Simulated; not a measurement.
## PtCl2 (1T sheet): how robust is the cRPA U?

What does U in PtCl2 (1T sheet) depend on besides the window?

Method: constrained RPA on LDA, plane waves, PAW.

Most raw output is cut from this account.

### Step 1. The structure

The cell holds 3 atoms: 1 Pt and 2 Cl. Its edges and angles: a = 3.621 Å, b = 3.621 Å, c = 30.182 Å, α = 90.0°, β = 90.0°, γ = 120.0°. Vacuum lies along c.

The structure was relaxed with LDA. The structure was generated from a model, not taken from a measurement. The runs that relaxed it are not among those shown. The program's search for lower electronic states was switched off, so nothing shows that the state found is the lowest. Spin-orbit coupling is left out unless a step names it. The default PAW set here is soft_2. Its files were made with PBE. The Coulomb interaction is cut off across the vacuum.

### Step 2. Base: Pt eg, bands v1 to c1, 6×6×1 mesh, medium accuracy

Constrained RPA screens the interaction with every transition except those inside the target bands, which a later many-body model would treat itself.

File input.yaml:

```yaml
crystal:
  lattice:
    - [2.56076915, 0.0, -2.56076915]
    - [-2.56076915, 2.56076915, 0.0]
    - [17.42582784, 17.42582784, 17.42582784]
  atoms:
    - { symbol: Pt, position: [0.0, 0.0, 0.3179203343] }
    - { symbol: Cl, position: [0.3333333333, 0.6666666667, 0.3608011477] }
    - { symbol: Cl, position: [0.6666666667, 0.3333333333, 0.2750395209] }
  periodic: [true, true, false]
kpoints:
  mp_grid: { grid: [6, 6, 1] }
hamiltonian:
  xc: lda
scf:
  occupations: { method: gaussian, width: 0.08 }
  n_extra_bands: 19
  max_iter: 150
  lower_state_search: "off"
output:
  crpa:
    kmesh: [6, 6, 1]
    target_bands: [v1, c1]
    projections: [{ species: Pt, l: d, shell: 5, orbitals: [dz2, dx2-y2] }]
  local_orbitals:
    kmesh: [12, 12, 1]
    orbitals: [{ species: Pt, l: d, shell: 5, orbitals: [dz2, dx2-y2] }]
    window: { bands: [v1, c1] }
    seedname: lo
```

Run with:

```console
$ dft run input.yaml --threads 8 --pin off --max-ram 14745MiB --backend cpu --events-out ev --progress --plain --runs-dir out
```

Elapsed: 35 s, on 8 threads of Intel Xeon Platinum 8559C (Emerald Rapids), shared host; peak memory 2.7 GiB.

Numbers from this step:

| Item | Value |
| --- | --- |
| U | 2.914 eV |
| U prime (inter-orbital) | 2.416 eV |
| J | 0.2490 eV |
| bare V | 9.220 eV |
| bare J | 0.4558 eV |
| stated bound on U | 0.008548 eV |
| U over bare V | 0.3161 |
| electrons in the window | 2.000 |
| head of the constrained inverse dielectric matrix | 0.6641 |
| least eigenvalue of the projection's overlap | 0.4277 |
| target functions | 2 |
| bands in the sums | 34 |
| r.m.s. miss of the model bands | 1.08e-4 eV |
| width of the target bands | 0.7115 eV |
| weight of the projected orbitals in the window | 0.5297 |

On the Pt eg shell, screening brings the on-site interaction from 9.2 eV down to U = 2.91 eV.

### Step 3. Changed: 9×9×1 mesh

Changes to input.yaml since step 2:

```diff
@@ -21,9 +21,4 @@
   crpa:
-    kmesh: [6, 6, 1]
+    kmesh: [9, 9, 1]
     target_bands: [v1, c1]
     projections: [{ species: Pt, l: d, shell: 5, orbitals: [dz2, dx2-y2] }]
-  local_orbitals:
-    kmesh: [12, 12, 1]
-    orbitals: [{ species: Pt, l: d, shell: 5, orbitals: [dz2, dx2-y2] }]
-    window: { bands: [v1, c1] }
-    seedname: lo
```

It took 92 s on 8 threads; peak memory 2.9 GiB; 11 min of CPU time.

This step gave:

| Property | Result |
| --- | --- |
| U | 2.918 eV |
| U prime (inter-orbital) | 2.420 eV |
| J | 0.2488 eV |
| bare V | 9.198 eV |
| bare J | 0.4556 eV |
| stated bound on U | 0.006682 eV |
| U over bare V | 0.3172 |
| electrons in the window | 2.000 |
| head of the constrained inverse dielectric matrix | 0.6868 |
| least eigenvalue of the projection's overlap | 0.4277 |
| target functions | 2 |
| bands in the sums | 34 |
| width of the target bands | 0.7115 eV |
| weight of the projected orbitals in the window | 0.5297 |

On the Pt eg shell, screening brings the on-site interaction from 9.2 eV down to U = 2.92 eV.

### Step 4. Changed: 3×3×1 mesh

Changes to input.yaml since step 3:

```diff
@@ -21,3 +21,3 @@
   crpa:
-    kmesh: [9, 9, 1]
+    kmesh: [3, 3, 1]
     target_bands: [v1, c1]
```

Wall time 9.5 s (8 threads); peak memory 2.6 GiB; 62 s of CPU time.

This step gave:

| Property | Result |
| --- | --- |
| U | 2.952 eV |
| U prime (inter-orbital) | 2.447 eV |
| J | 0.2526 eV |
| bare V | 9.427 eV |
| bare J | 0.4585 eV |
| stated bound on U | 0.008951 eV |
| U over bare V | 0.3132 |
| electrons in the window | 2.000 |
| head of the constrained inverse dielectric matrix | 0.6292 |
| least eigenvalue of the projection's overlap | 0.4277 |
| target functions | 2 |
| bands in the sums | 34 |
| width of the target bands | 0.7115 eV |
| weight of the projected orbitals in the window | 0.5297 |

On the Pt eg shell, screening brings the on-site interaction from 9.4 eV down to U = 2.95 eV.

### Step 5. Changed: sums over states on smooth products

Changes to input.yaml since step 4:

```diff
@@ -21,4 +21,8 @@
   crpa:
-    kmesh: [3, 3, 1]
+    kmesh: [6, 6, 1]
     target_bands: [v1, c1]
     projections: [{ species: Pt, l: d, shell: 5, orbitals: [dz2, dx2-y2] }]
+    accuracy: sum_over_states
+    pair_densities: pseudo
+    n_empty_bands: 32
+    ecut_chi: 136
```

It took 4.2 s on 8 threads; peak memory 0.88 GiB.

This variant gives U = 3.15 eV against 2.91 eV. It is a finite sum over empty states with no bound on its error and stays out of the table below.

### Step 6. Changed: sums over states

Changes to input.yaml since step 5:

```diff
@@ -25,4 +25,3 @@
     accuracy: sum_over_states
-    pair_densities: pseudo
     n_empty_bands: 32
-    ecut_chi: 136
+    ecut_chi: 70
```

It took 3.8 s on 8 threads; peak memory 0.94 GiB; 22 s of CPU time.

This variant gives U = 3.08 eV against 2.91 eV. It is a finite sum over empty states with no bound on its error and stays out of the table below.

### Step 7. Changed: strain +3%

The cell differs from the one that the last finished run ended in (a 3.621 → 3.730 Å, b 3.621 → 3.730 Å).

input.yaml, the sections that differ from step 6:

```yaml
crystal:
  lattice:
    - [2.6375922245, 0.0, -2.6375922245]
    - [-2.6375922245, 2.6375922245, 0.0]
    - [17.42582784, 17.42582784, 17.42582784]
  atoms:
    - { symbol: Pt, position: [0.0, 0.0, 0.3179203343] }
    - { symbol: Cl, position: [0.3333333333, 0.6666666667, 0.3608011477] }
    - { symbol: Cl, position: [0.6666666667, 0.3333333333, 0.2750395209] }
  periodic: [true, true, false]
output:
  crpa:
    kmesh: [6, 6, 1]
    target_bands: [v1, c1]
    projections: [{ species: Pt, l: d, shell: 5, orbitals: [dz2, dx2-y2] }]
  local_orbitals:
    kmesh: [12, 12, 1]
    orbitals: [{ species: Pt, l: d, shell: 5, orbitals: [dz2, dx2-y2] }]
    window: { bands: [v1, c1] }
    seedname: lo
# kpoints, hamiltonian, scf: as in step 6
```

Wall time 35 s (8 threads); peak memory 2.8 GiB.

Numbers from this step:

```yaml
u: 2.848 eV
u_prime_inter_orbital: 2.347 eV
j: 0.2504 eV
bare_v: 9.285 eV
bare_j: 0.4574 eV
stated_bound_on_u: 0.008225 eV
u_over_bare_v: 0.3067
electrons_in_the_window: 2.000
head_of_the_constrained_inverse_dielectric_matrix: 0.6551
least_eigenvalue_of_the_projection_s_overlap: 0.4424
target_functions: 2
bands_in_the_sums: 34
r_m_s_miss_of_the_model_bands: 6.82e-5 eV
width_of_the_target_bands: 0.6672 eV
weight_of_the_projected_orbitals_in_the_window: 0.5437
```

On the Pt eg shell, screening brings the on-site interaction from 9.3 eV down to U = 2.85 eV.

### Step 8. Changed: potentials

input.yaml, the sections that differ from step 7:

```yaml
crystal:
  lattice:
    - [2.56076915, 0.0, -2.56076915]
    - [-2.56076915, 2.56076915, 0.0]
    - [17.42582784, 17.42582784, 17.42582784]
  atoms:
    - { symbol: Pt, position: [0.0, 0.0, 0.3179203343] }
    - { symbol: Cl, position: [0.3333333333, 0.6666666667, 0.3608011477] }
    - { symbol: Cl, position: [0.6666666667, 0.3333333333, 0.2750395209] }
  periodic: [true, true, false]
hamiltonian:
  xc: lda
  pseudopotentials: { kind: paw, source: dft }
output:
  crpa:
    kmesh: [6, 6, 1]
    target_bands: [v1, c1]
    projections: [{ species: Pt, l: d, shell: 5, orbitals: [dz2, dx2-y2] }]
# kpoints, scf: as in step 7
```

Elapsed: 52 s, on 8 threads; peak memory 4.7 GiB; 6.3 min of CPU time.

This step gave:

```yaml
u: 2.913 eV
u_prime_inter_orbital: 2.416 eV
j: 0.2485 eV
bare_v: 9.219 eV
bare_j: 0.4555 eV
stated_bound_on_u: 0.01141 eV
u_over_bare_v: 0.3160
electrons_in_the_window: 2.000
head_of_the_constrained_inverse_dielectric_matrix: 0.6641
least_eigenvalue_of_the_projection_s_overlap: 0.4264
target_functions: 2
bands_in_the_sums: 34
width_of_the_target_bands: 0.7111 eV
weight_of_the_projected_orbitals_in_the_window: 0.5280
```

On the Pt eg shell, screening brings the on-site interaction from 9.2 eV down to U = 2.91 eV.

### Step 9. Side by side

Times are wall times on 8 threads of Intel Xeon Platinum 8559C (Emerald Rapids), shared host, good to a factor of about two.

```tsv
run	bare V (eV)	U (eV)	J (eV)	bound on U (eV)	width (eV)	time
target window	9.22	2.914	0.249	0.0085	0.71	35 s
9×9×1 mesh	9.20	2.918	0.249	0.0067	0.71	92 s
3×3×1 mesh	9.43	2.952	0.253	0.0090	0.71	9.5 s
strain +3%	9.29	2.848	0.250	0.0082	0.67	35 s
potentials	9.22	2.913	0.249	0.0114	0.71	52 s
```

### Step 10. Outcome

* target window: U 2.91 eV, J 0.25 eV
* 9×9×1 mesh: U 2.92 eV, J 0.25 eV
* 3×3×1 mesh: U 2.95 eV, J 0.25 eV
* strain +3%: U 2.85 eV, J 0.25 eV
* potentials: U 2.91 eV, J 0.25 eV

What this shows: 9×9×1 mesh moves U by +0.003 eV (within the solver's bounds, for the mean over orbitals) at 2.6 times the time. 3×3×1 mesh moves U by +0.04 eV at 0.27 times the time. Strain +3% moves U by −0.07 eV. Potentials moves U by −0.002 eV (within the solver's bounds, for the mean over orbitals). The printed bound covers the solver alone, not the mesh. The parent state is non-magnetic and the interaction static (zero frequency); U depends on the window and the orbitals, so it belongs to this model alone. Spin-orbit coupling, which is strong for atoms this heavy, is left out.

[Paths, hosts, dates, memory and timing lines, banners, echoed tables and standing remarks are left out of the program output.]

[Logs are printed without paths, hosts, clocks, repeated set-up lines and the standing remarks that a program may print on its own settings, such as how far it seeks lower states.]

[Runs of the session that timed out or met a known fault of the program may be left out.]

[Hosts, paths, dates, database ids (printed as entryN), source tags and the programs' standing remarks are cut or masked in the printed files.]
